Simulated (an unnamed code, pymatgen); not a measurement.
# What does Rb2Na look like in a diffractometer?

Space group C2/m (no. 12), a = 6.6858 Å, b = 6.7012 Å, c = 10.1566 Å, β = 108.98°.

| site | atom | x | y | z |
| --- | --- | --- | --- | --- |
| 4i | Rb | 0.6455 | 0 | 0.2920 |
| 2a | Na | 0 | 0 | 0 |

The structure is made up (other elements in a known structure type) and was relaxed with DFT (PBE) in that symmetry; it need not be stable.

Q: Which lines appear with Cu Kα (mean) X-rays, λ = 1.54184 Å between 2° and 40°, and how strong are they (the 25 strongest lines; no thermal factor)?

```csv
2θ (°),d (Å),I,hkl
9.208,9.6044,4.6,001
18.476,4.8022,39.7,002
19.301,4.5986,30.2,110
19.328,4.5924,29.5,1 1 -1
23.339,3.8113,100.0,111
23.405,3.8007,99.7,1 1 -2
26.604,3.3506,41.4,020
26.667,3.3429,41.1,2 0 -1
27.868,3.2015,20.5,003
28.208,3.1636,0.8,021
28.231,3.1611,0.3,200
28.304,3.1531,0.4,2 0 -2
29.913,2.9871,3.4,112
30.001,2.9786,3.3,1 1 -3
32.574,2.7489,9.8,201
32.587,2.7478,19.3,022
32.703,2.7383,9.5,2 0 -3
37.455,2.4011,5.1,004
37.850,2.3770,17.6,113
37.949,2.3710,17.4,1 1 -4
38.024,2.3665,31.4,2 2 -1
38.870,2.3169,8.1,202
38.909,2.3147,16.4,023
39.037,2.3074,8.2,2 0 -4
39.235,2.2962,0.3,2 2 -2
```

The strongest lines are 111 at 23.34°, 1 1 -2 at 23.41° and 020 at 26.60°. Calculated with pymatgen: kinematic powder X-ray diffraction, neutral independent atoms without anomalous dispersion, Lorentz-polarisation factor of an unpolarised beam without monochromator.

Intensity goes as |F|² × multiplicity × Lorentz-polarisation factor, with F = Σ f exp(−B s²) × Σ exp 2πi(hx + ky + lz) over the elements, s = sin θ/λ (f in electrons):

| hkl | s (Å⁻¹) | Rb: f·T × phase sum | Na: f·T × phase sum | abs F | m | LP | I |
| --- | --- | --- | --- | --- | --- | --- | --- |
| 111 | 0.131 | 32.57 × (3.70) | 9.30 × (2.00) | 139.0 | 4 | 46.0 | 100.0 |
| 002 | 0.104 | 33.74 × (-3.46) | 9.70 × (2.00) | 97.2 | 2 | 74.7 | 39.7 |
| 112 | 0.167 | 30.88 × (0.51) | 8.79 × (2.00) | 33.5 | 4 | 27.2 | 3.4 |

For 111, |F| is 93 % of what all atoms in phase would give; for 112 it is 24 %.

Predict the lines for neutrons of λ = 1.225 Å, 2° to 35° (lines of intensity 1 or more), with no thermal factor.

```tsv
2θ (°)	d (Å)	I	hkl
14.656	4.8022	21.0	002
15.308	4.5986	13.1	110
15.329	4.5924	12.7	1 1 -1
18.496	3.8113	100.0	111
18.548	3.8007	99.8	1 1 -2
21.066	3.3506	44.0	020
21.115	3.3429	43.8	2 0 -1
22.060	3.2015	23.8	003
23.665	2.9871	6.6	112
23.734	2.9786	6.3	1 1 -3
25.749	2.7489	7.1	201
25.759	2.7478	14.0	022
25.850	2.7383	6.9	2 0 -3
29.558	2.4011	8.2	004
29.865	2.3770	15.4	113
29.943	2.3710	15.3	1 1 -4
30.000	2.3665	44.6	2 2 -1
30.658	2.3169	12.6	202
30.688	2.3147	25.4	023
30.787	2.3074	12.7	2 0 -4
33.502	2.1252	8.6	221
33.581	2.1203	8.4	2 2 -3
33.814	2.1061	2.8	130
33.824	2.1055	2.8	1 3 -1
33.867	2.1029	2.9	3 1 -1
33.897	2.1011	2.7	3 1 -2
```

The strongest lines are 111 at 18.50°, 1 1 -2 at 18.55° and 2 2 -1 at 30.00°. These are simulated lines (pymatgen; kinematic powder neutron diffraction, constant wavelength, bound coherent scattering lengths of natural elements, Lorentz factor 1/(sin² θ cos θ), nuclear scattering alone).

Intensity goes as |F|² × multiplicity × Lorentz factor, with F = Σ b exp(−B s²) × Σ exp 2πi(hx + ky + lz) over the elements, s = sin θ/λ (b in fm):

| hkl | s (Å⁻¹) | Rb: b·T × phase sum | Na: b·T × phase sum | abs F | m | L | I |
| --- | --- | --- | --- | --- | --- | --- | --- |
| 111 | 0.131 | 7.09 × (3.70) | 3.63 × (2.00) | 33.5 | 4 | 39.2 | 100.0 |
| 1 1 -3 | 0.168 | 7.09 × (0.49) | 3.63 × (2.00) | 10.7 | 4 | 24.2 | 6.3 |
| 002 | 0.104 | 7.09 × (-3.46) | 3.63 × (2.00) | 17.2 | 2 | 62.0 | 21.0 |

For 111, |F| is 94 % of what all atoms in phase would give; for 1 1 -3 it is 30 %.

Scattering powers: Rb Z = 37, b = 7.09 fm and Na Z = 11, b = 3.63 fm.

What the underlying runs cost (Rb2Na), all on 4 threads of Arm Neoverse V2, shared host:

| program | run | level | atoms | k-mesh | cutoff | wall time |
| --- | --- | --- | --- | --- | --- | --- |
| pymatgen | X-ray powder pattern | – | – | – | – | 1.1 s |
| pymatgen | neutron powder pattern | – | – | – | – | 1.1 s |
| unnamed code | cell relaxation | PBE | 3 | 7×7×3 | 420 eV | 41 s |

[Logs are printed without paths, hosts, clocks, repeated set-up lines and the standing remarks that a program may print on its own settings, such as how far it seeks lower states.]

[A formula made up here can match a known compound.]
